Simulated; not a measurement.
# A homologous series of junctions, from (CH2)3 chain with isocyanide ends, between Au (111) faces with adatoms

How fast does the conductance fall as the molecule grows?

Method: DFT PBE, plane waves, PAW; relaxation of a junction, electrodes held but for their tips, in the first sound run; inputs show where later runs differ.

## Step 1: Starting point

The cell holds 87 atoms: 74 Au, 5 C, 2 N and 6 H. Cell: a = 8.825 Å, b = 8.825 Å, c = 31.403 Å, α = 90.0°, β = 90.0°, γ = 60.0°. Electrodes: Au (111) 3x3 face with an adatom; the apex atoms were set 10.123 Å apart; the free molecule is [C-]#[N+]CCC[N+]#[C-]. Regions: lower lead, 37 atoms (37 Au); bridge, 13 atoms (5 C, 2 N and 6 H); upper lead, 37 atoms (37 Au). The structure is stacked along c, and the current runs across the ab planes.

## Step 2: Relaxing the junction, 87 atoms, molecule alkane C3, isocyanide ends, units 3

The bridge and the electrodes' tips relax, while 72 atoms stay at the lead's spacing, so that the ends still repeat as a lead.

Contents of input.yaml:

```yaml
crystal:
  lattice:
    - [8.8246926292, 0.0, 0.0]
    - [4.4123463146, 7.6424079975, 0.0]
    - [0.0, 0.0, 31.4025396046]
  atoms:
    - { symbol: Au, position: [0.722222222, 0.722222222, 0.0] }
    - { symbol: Au, position: [0.722222222, 0.055555556, 0.0] }
    - { symbol: Au, position: [0.722222222, 0.388888889, 0.0] }
    - { symbol: Au, position: [0.055555556, 0.722222222, 0.0] }
    - { symbol: Au, position: [0.055555556, 0.055555556, 0.0] }
    - { symbol: Au, position: [0.055555556, 0.388888889, 0.0] }
    - { symbol: Au, position: [0.388888889, 0.722222222, 0.0] }
    - { symbol: Au, position: [0.388888889, 0.055555556, 0.0] }
    - { symbol: Au, position: [0.388888889, 0.388888889, 0.0] }
    - { symbol: Au, position: [0.833333333, 0.833333333, 0.076483531] }
    - { symbol: Au, position: [0.833333333, 0.166666667, 0.076483531] }
    - { symbol: Au, position: [0.833333333, 0.5, 0.076483531] }
    - { symbol: Au, position: [0.166666667, 0.833333333, 0.076483531] }
    - { symbol: Au, position: [0.166666667, 0.166666667, 0.076483531] }
    - { symbol: Au, position: [0.166666667, 0.5, 0.076483531] }
    - { symbol: Au, position: [0.5, 0.833333333, 0.076483531] }
    - { symbol: Au, position: [0.5, 0.166666667, 0.076483531] }
    - { symbol: Au, position: [0.5, 0.5, 0.076483531] }
    - { symbol: Au, position: [0.944444444, 0.944444444, 0.152967063] }
    - { symbol: Au, position: [0.944444444, 0.277777778, 0.152967063] }
    - { symbol: Au, position: [0.944444444, 0.611111111, 0.152967063] }
    - { symbol: Au, position: [0.277777778, 0.944444444, 0.152967063] }
    - { symbol: Au, position: [0.277777778, 0.277777778, 0.152967063] }
    - { symbol: Au, position: [0.277777778, 0.611111111, 0.152967063] }
    - { symbol: Au, position: [0.611111111, 0.944444444, 0.152967063] }
    - { symbol: Au, position: [0.611111111, 0.277777778, 0.152967063] }
    - { symbol: Au, position: [0.611111111, 0.611111111, 0.152967063] }
    - { symbol: Au, position: [0.055555556, 0.055555556, 0.229450594] }
    - { symbol: Au, position: [0.055555556, 0.388888889, 0.229450594] }
    - { symbol: Au, position: [0.055555556, 0.722222222, 0.229450594] }
    - { symbol: Au, position: [0.388888889, 0.055555556, 0.229450594] }
    - { symbol: Au, position: [0.388888889, 0.388888889, 0.229450594] }
    - { symbol: Au, position: [0.388888889, 0.722222222, 0.229450594] }
    - { symbol: Au, position: [0.722222222, 0.055555556, 0.229450594] }
    - { symbol: Au, position: [0.722222222, 0.388888889, 0.229450594] }
    - { symbol: Au, position: [0.722222222, 0.722222222, 0.229450594] }
    - { symbol: Au, position: [0.5, 0.5, 0.300580278] }
    - { symbol: C, position: [0.631334493, 0.499999978, 0.353854896] }
    - { symbol: "N", position: [0.706915811, 0.499999965, 0.384513756] }
    - { symbol: C, position: [0.800480312, 0.499999963, 0.421745021] }
    - { symbol: C, position: [0.703105526, 0.499999977, 0.461758231] }
    - { symbol: C, position: [0.800480277, 0.500000005, 0.501771444] }
    - { symbol: "N", position: [0.706915788, 0.499999995, 0.539002712] }
    - { symbol: C, position: [0.63133448, 0.499999997, 0.569661572] }
    - { symbol: H, position: [0.815532793, 0.615920622, 0.420889257] }
    - { symbol: H, position: [0.931453447, 0.38407929, 0.420889262] }
    - { symbol: H, position: [0.685750755, 0.385251504, 0.461758227] }
    - { symbol: H, position: [0.571002259, 0.614748423, 0.461758225] }
    - { symbol: H, position: [0.93145343, 0.384079358, 0.502627202] }
    - { symbol: H, position: [0.815532731, 0.615920684, 0.5026272] }
    - { symbol: Au, position: [0.5, 0.5, 0.622936191] }
    - { symbol: Au, position: [0.277777778, 0.277777778, 0.694065875] }
    - { symbol: Au, position: [0.277777778, 0.611111111, 0.694065875] }
    - { symbol: Au, position: [0.277777778, 0.944444444, 0.694065875] }
    - { symbol: Au, position: [0.611111111, 0.277777778, 0.694065875] }
    - { symbol: Au, position: [0.611111111, 0.611111111, 0.694065875] }
    - { symbol: Au, position: [0.611111111, 0.944444444, 0.694065875] }
    - { symbol: Au, position: [0.944444444, 0.277777778, 0.694065875] }
    - { symbol: Au, position: [0.944444444, 0.611111111, 0.694065875] }
    - { symbol: Au, position: [0.944444444, 0.944444444, 0.694065875] }
    - { symbol: Au, position: [0.388888889, 0.388888889, 0.770549406] }
    - { symbol: Au, position: [0.388888889, 0.722222222, 0.770549406] }
    - { symbol: Au, position: [0.388888889, 0.055555556, 0.770549406] }
    - { symbol: Au, position: [0.722222222, 0.388888889, 0.770549406] }
    - { symbol: Au, position: [0.722222222, 0.722222222, 0.770549406] }
    - { symbol: Au, position: [0.722222222, 0.055555556, 0.770549406] }
    - { symbol: Au, position: [0.055555556, 0.388888889, 0.770549406] }
    - { symbol: Au, position: [0.055555556, 0.722222222, 0.770549406] }
    - { symbol: Au, position: [0.055555556, 0.055555556, 0.770549406] }
    - { symbol: Au, position: [0.5, 0.5, 0.847032937] }
    - { symbol: Au, position: [0.5, 0.833333333, 0.847032937] }
    - { symbol: Au, position: [0.5, 0.166666667, 0.847032937] }
    - { symbol: Au, position: [0.833333333, 0.5, 0.847032937] }
    - { symbol: Au, position: [0.833333333, 0.833333333, 0.847032937] }
    - { symbol: Au, position: [0.833333333, 0.166666667, 0.847032937] }
    - { symbol: Au, position: [0.166666667, 0.5, 0.847032937] }
    - { symbol: Au, position: [0.166666667, 0.833333333, 0.847032937] }
    - { symbol: Au, position: [0.166666667, 0.166666667, 0.847032937] }
    - { symbol: Au, position: [0.611111111, 0.611111111, 0.923516469] }
    - { symbol: Au, position: [0.611111111, 0.944444444, 0.923516469] }
    - { symbol: Au, position: [0.611111111, 0.277777778, 0.923516469] }
    - { symbol: Au, position: [0.944444444, 0.611111111, 0.923516469] }
    - { symbol: Au, position: [0.944444444, 0.944444444, 0.923516469] }
    - { symbol: Au, position: [0.944444444, 0.277777778, 0.923516469] }
    - { symbol: Au, position: [0.277777778, 0.611111111, 0.923516469] }
    - { symbol: Au, position: [0.277777778, 0.944444444, 0.923516469] }
    - { symbol: Au, position: [0.277777778, 0.277777778, 0.923516469] }
kpoints:
  mp_grid: { grid: [2, 2, 1] }
scf:
  occupations: { method: fermi_dirac, width: 0.1 }
hamiltonian:
  xc: pbe
relax:
  constraints:
    - { sites: [0, 1, 2, 3, 4, 5, 6, 7, 8, 9, 10, 11, 12, 13, 14, 15, 16, 17, 18, 19, 20, 21, 22, 23, 24, 25, 26, 27, 28, 29, 30, 31, 32, 33, 34, 35, 51, 52, 53, 54, 55, 56, 57, 58, 59, 60, 61, 62, 63, 64, 65, 66, 67, 68, 69, 70, 71, 72, 73, 74, 75, 76, 77, 78, 79, 80, 81, 82, 83, 84, 85, 86] }
  f_tol: 0.05
  max_steps: 35
```

The run is started by

```sh
> dft run input.yaml --threads 16 --pin off --max-ram 61440MiB --backend cuda --events-out ev --progress --plain --runs-dir out --max-vram 78GiB
```

Numbers of over 12 decimals in the logs are rounded to 6 here.

Log:

```text
Engine: dft, aarch64-unknown-linux-gnu
Pseudopotentials: kind: paw
Pseudopotential: Au, paw, valence charge 19, recommended cutoff 420 eV (normal), Au.paw
Pseudopotential: C, paw, valence charge 4, recommended cutoff 420 eV (normal), C.paw
Pseudopotential: N, paw, valence charge 5, recommended cutoff 420 eV (normal), N.paw
Pseudopotential: H, paw, valence charge 1, recommended cutoff 420 eV (normal), H.paw
Functional definition: PBE
  parameter kappa = 0.804
  parameter beta = 0.066725
  exchange = pbe_x(kappa = kappa, mu = beta*pi^2/3)
  correlation = pbe_c(beta = beta)
[...]
Crystal: 87 atoms, lattice volume = 2117.847 Å³
Basis set: ecut = 420 eV, 41379 PW (Γ), exchange–correlation on 120×120×432 points (8 copies of the dense FFT grid, shifted against one another)
Bands: 866, of which v1, the nominal top of the filled ones, is band 721 counted from 1 (720 counted from 0)
Symmetry: 2 space group operations
Space group: C2 (ITA 5), of the structure as read, at distance tolerance 1.3e-4 Å
k-points: 3 of 4
Non-local potential: Au, projectors of the file, l = 0: 3, l = 1: 2, l = 2: 2, l = 3: 1
Non-local potential: C, projectors of the file, l = 0: 2, l = 1: 2, l = 2: 1
Non-local potential: N, projectors of the file, l = 0: 2, l = 1: 2, l = 2: 1
Non-local potential: H, projectors of the file, l = 0: 2, l = 1: 1
PAW form: soft (Blöchl's): semilocal exchange-correlation on the pseudo side does not see the compensation charge
PAW one-centre angular grid: Au, 590 points (default); XC on 64 Gauss nodes
PAW one-centre angular grid: C, 110 points (default); XC on 64 Gauss nodes
PAW one-centre angular grid: N, 110 points (default); XC on 64 Gauss nodes
PAW one-centre angular grid: H, 110 points (default); XC on 64 Gauss nodes
Initial density: superposition of atomic densities (neutral atoms: chi_scale 0, normalization atom), corrected by the library's trained network
Initial wavefunctions: pseudopotential atomic-orbital guess
[...]
Functional: x = pbe(κ = 0.804, μ = 0.219515), c = pbe(β = 0.066725)
SCF iter   1: F=—  HF=-975158.551920 eV  |F-HF|=—  |Δ(HF+E_count)|=         —  Δρ=3.97e-3  dr2=7.11e0  ethr=1.77e-3  ⟨swp⟩=6.0  Hψ=9737  notcnv=0  defer=118
preconditioner: auto → LDOS  [metal: Δε(μ)=0.108 eV  Ē_g=9.095 eV  σ=0.100 eV  W_gap=0.26  n_scr=612 (ndim 8)  ℏωp=23.5 eV  f_vac=0.310  D(μ)=39.08/eV (n_scr^D=228)  β→1.0]
SCF iter   2: F=—  HF=-975158.365803 eV  |F-HF|=—  |Δ(HF+E_count)|=   1.86e-1  Δρ=5.26e-3  dr2=1.16e0  ethr=4.93e-4  ⟨swp⟩=2.0  Hψ=4355  notcnv=0  defer=306
[...]
SCF iter   7: F=-975158.135074 eV  HF=-975158.135124 eV  |F-HF|=4.94e-5  |Δ(HF+E_count)|=   2.91e-5  Δρ=2.61e-5  dr2=5.43e-5  ethr=4.33e-9  ⟨swp⟩=2.7  Hψ=8493  notcnv=0
SCF 1 converged in 7 iterations: F = -975158.135074 eV  dr2 = 5.43e-5
  greatest PAW one-centre occupation: 1.000 electrons in one spin orbital (limit 2), on the Au atom at site 52 (counted from 0), in its partial waves of l = 0
relax step   1: F+E_penalty+E_count = -975158.13507444 eV  Δ(F+E_penalty+E_count) = +0.000e0 eV  max|allowed force component| = 9.843e-1 eV/Å  Δτ_max = 0.0000 Å  (7 SCF iters, dr2 threshold 6.25e-5 eV, accepted)
[...]
iter 1 solved again at ethr=1.30e-4 eV; its pass at ethr=3.10e-3 eV (dr2=1.87e0 eV) is discarded
SCF iter   1: F=—  HF=-975158.696806 eV  |F-HF|=—  |Δ(HF+E_count)|=         —  Δρ=1.36e-2  dr2=1.89e0  ethr=1.30e-4  ⟨swp⟩=2.0  Hψ=10153  notcnv=0  defer=191
preconditioner: auto → LDOS  [metal: Δε(μ)=0.079 eV  Ē_g=8.979 eV  σ=0.100 eV  W_gap=0.19  n_scr=612 (ndim 8)  ℏωp=23.5 eV  f_vac=0.310  D(μ)=37.48/eV (n_scr^D=214)  β→1.0]
SCF iter   2: F=—  HF=-975158.733046 eV  |F-HF|=—  |Δ(HF+E_count)|=   3.62e-2  Δρ=8.24e-3  dr2=1.41e0  ethr=1.30e-4  ⟨swp⟩=3.3  Hψ=6771  notcnv=0  defer=225
[...]
SCF iter   6: F=-975158.305208 eV  HF=-975158.305213 eV  |F-HF|=5.16e-6  |Δ(HF+E_count)|=   8.39e-5  Δρ=4.31e-5  dr2=2.32e-5  ethr=4.20e-9  ⟨swp⟩=3.0  Hψ=8928  notcnv=0
SCF 2 converged in 6 iterations: F = -975158.305208 eV  dr2 = 2.32e-5
relax step   2: F+E_penalty+E_count = -975158.30520833 eV  Δ(F+E_penalty+E_count) = -1.701e-1 eV  max|allowed force component| = 5.848e-1 eV/Å  Δτ_max = 0.1900 Å  (6 SCF iters, dr2 threshold 6.06e-5 eV, accepted)
[...]
SCF 3 converged in 6 iterations: F = -975158.403232 eV  dr2 = 1.67e-5
relax step   3: F+E_penalty+E_count = -975158.40323239 eV  Δ(F+E_penalty+E_count) = -9.802e-2 eV  max|allowed force component| = 2.847e-1 eV/Å  Δτ_max = 0.1947 Å  (6 SCF iters, dr2 threshold 2.14e-5 eV, accepted)
[...]
relax step   4: F+E_penalty+E_count = -975158.41535563 eV  Δ(F+E_penalty+E_count) = -1.212e-2 eV  max|allowed force component| = 1.311e-1 eV/Å  Δτ_max = 0.0606 Å  (6 SCF iters, dr2 threshold 1.92e-5 eV, accepted)
[...]
relax step   5: F+E_penalty+E_count = -975158.41401006 eV  Δ(F+E_penalty+E_count) = +1.346e-3 eV  max|allowed force component| = 7.146e-1 eV/Å  Δτ_max = 0.0491 Å  (6 SCF iters, dr2 threshold 3.65e-6 eV, rejected (line search))
[...]
relax step   6: F+E_penalty+E_count = -975158.42178560 eV  Δ(F+E_penalty+E_count) = -6.430e-3 eV  max|allowed force component| = 8.031e-2 eV/Å  Δτ_max = 0.0239 Å  (7 SCF iters, accepted)
[...]
SCF 7 converged in 7 iterations: F = -975158.424971 eV  dr2 = 2.91e-8
relax step   7: F+E_penalty+E_count = -975158.42497108 eV  Δ(F+E_penalty+E_count) = -3.185e-3 eV  max|allowed force component| = 4.870e-2 eV/Å  Δτ_max = 0.0242 Å  (7 SCF iters, accepted)
SCF converged after 7 iterations
[...]
- { symbol: Au, position: [0.055556, 0.055556, 0.229451] }
    - { symbol: Au, position: [0.055556, 0.388889, 0.229451] }
    - { symbol: Au, position: [0.055556, 0.722222222, 0.229451] }
    - { symbol: Au, position: [0.3888888885, 0.055556, 0.229451] }
    - { symbol: Au, position: [0.388889, 0.388889, 0.229451] }
    - { symbol: Au, position: [0.388888889, 0.722222222, 0.229451] }
    - { symbol: Au, position: [0.722222, 0.055556, 0.229451] }
    - { symbol: Au, position: [0.722222, 0.388889, 0.229451] }
    - { symbol: Au, position: [0.722222, 0.722222222, 0.229451] }
    - { symbol: Au, position: [0.493674, 0.494687, 0.298966] }
    - { symbol: C, position: [0.579384, 0.501554, 0.355842] }
    - { symbol: N, position: [0.663301, 0.501729, 0.384885] }
    - { symbol: C, position: [0.756915, 0.501183, 0.421404] }
    - { symbol: C, position: [0.659850, 0.500000, 0.461758] }
    - { symbol: C, position: [0.758098, 0.498817, 0.502112] }
    - { symbol: N, position: [0.665030, 0.498271, 0.538631] }
    - { symbol: C, position: [0.580938, 0.498446, 0.567675] }
    - { symbol: H, position: [0.772515, 0.617412, 0.420339] }
    - { symbol: H, position: [0.888711, 0.385085, 0.420018] }
    - { symbol: H, position: [0.643866, 0.384182, 0.461472] }
    - { symbol: H, position: [0.528047, 0.615818, 0.462045] }
    - { symbol: H, position: [0.889927, 0.382588, 0.503177] }
    - { symbol: H, position: [0.773797, 0.614915, 0.503498] }
    - { symbol: Au, position: [0.488361, 0.505313, 0.624550] }
    - { symbol: Au, position: [0.277778, 0.277777778, 0.694066] }
    - { symbol: Au, position: [0.277778, 0.611111111, 0.694066] }
    - { symbol: Au, position: [0.277778, 0.944444, 0.694066] }
    - { symbol: Au, position: [0.611111111, 0.277777778, 0.694066] }
    - { symbol: Au, position: [0.611111, 0.611111111, 0.694066] }
    - { symbol: Au, position: [0.6111111115, 0.944444, 0.694066] }
    - { symbol: Au, position: [0.944444, 0.277777778, 0.694066] }
    - { symbol: Au, position: [0.9444444445, 0.611111111, 0.694066] }
    - { symbol: Au, position: [0.944444, 0.944444, 0.694066] }
    - { symbol: Au, position: [0.388889, 0.388889, 0.770549] }
    - { symbol: Au, position: [0.388888889, 0.722222222, 0.770549] }
    - { symbol: Au, position: [0.3888888885, 0.055556, 0.770549] }
    - { symbol: Au, position: [0.722222, 0.388889, 0.770549] }
    - { symbol: Au, position: [0.722222, 0.722222222, 0.770549] }
    - { symbol: Au, position: [0.722222, 0.055556, 0.770549] }
    - { symbol: Au, position: [0.055556, 0.388889, 0.770549] }
    - { symbol: Au, position: [0.055556, 0.722222222, 0.770549] }
    - { symbol: Au, position: [0.055556, 0.055556, 0.770549] }
    - { symbol: Au, position: [0.5, 0.500000, 0.847033] }
    - { symbol: Au, position: [0.500000, 0.833333, 0.847033] }
    - { symbol: Au, position: [0.5, 0.166667, 0.847033] }
    - { symbol: Au, position: [0.833333, 0.500000, 0.847033] }
    - { symbol: Au, position: [0.833333, 0.833333, 0.847033] }
    - { symbol: Au, position: [0.833333, 0.166667, 0.847033] }
    - { symbol: Au, position: [0.166667, 0.500000, 0.847033] }
    - { symbol: Au, position: [0.166666667, 0.833333, 0.847033] }
    - { symbol: Au, position: [0.166667, 0.166667, 0.847033] }
    - { symbol: Au, position: [0.611111, 0.611111111, 0.923516] }
    - { symbol: Au, position: [0.6111111115, 0.944444, 0.923516] }
    - { symbol: Au, position: [0.611111111, 0.277777778, 0.923516] }
    - { symbol: Au, position: [0.9444444445, 0.611111111, 0.923516] }
    - { symbol: Au, position: [0.944444, 0.944444, 0.923516] }
    - { symbol: Au, position: [0.944444, 0.277777778, 0.923516] }
    - { symbol: Au, position: [0.277778, 0.611111111, 0.923516] }
    - { symbol: Au, position: [0.277778, 0.944444, 0.923516] }
    - { symbol: Au, position: [0.277778, 0.277777778, 0.923516] }
```

Run time: 16 s. Hardware: 1 × NVIDIA GB200 with 16 threads of Arm Neoverse V2, shared host; peak memory 1.9 GiB.

Step by step:

```csv
step,energy less that of the first step (eV),largest force component (eV/Å)
1,0.0000,0.9843
2,-0.1701,0.5848
3,-0.2682,0.2847
4,-0.2803,0.1311
5,-0.2789,0.7146
6,-0.2867,0.0803
7,-0.2899,0.0487
```

Relaxation step 5 was tried and not accepted.

The run keeps the 2 symmetry operations that it works with, so distortions that break them were not tested.

The atoms that moved most (Å):

```
atom      dx      dy      dz  length
 C38  -0.452   0.012   0.062   0.456
 C44  -0.452  -0.012  -0.062   0.456
 C41  -0.382   0.000   0.000   0.382
 C40  -0.379   0.009  -0.011   0.379
 C42  -0.379  -0.009   0.011   0.379
 N39  -0.377   0.013   0.012   0.378
 N43  -0.377  -0.013  -0.012   0.378
 H47  -0.374  -0.008  -0.009   0.375
```

Numbers from this step:

```yaml
energy_at_zero_smearing: -975157.8247 eV
```

The largest force component on a free atom ends at 0.049 eV/Å, under the limit of 0.05. The apex atoms end 10.22 Å apart, and their nearest bridge atoms lie at 1.95 Å (Au–C) and 1.95 Å (Au–C).

[end of part 1 of 4]

[Logs are printed without paths, hosts, clocks, repeated set-up lines and the standing remarks that a program may print on its own settings, such as how far it seeks lower states.]

[Hosts, paths, dates, database ids (printed as entryN), source tags and the programs' standing remarks are cut or masked in the printed files.]
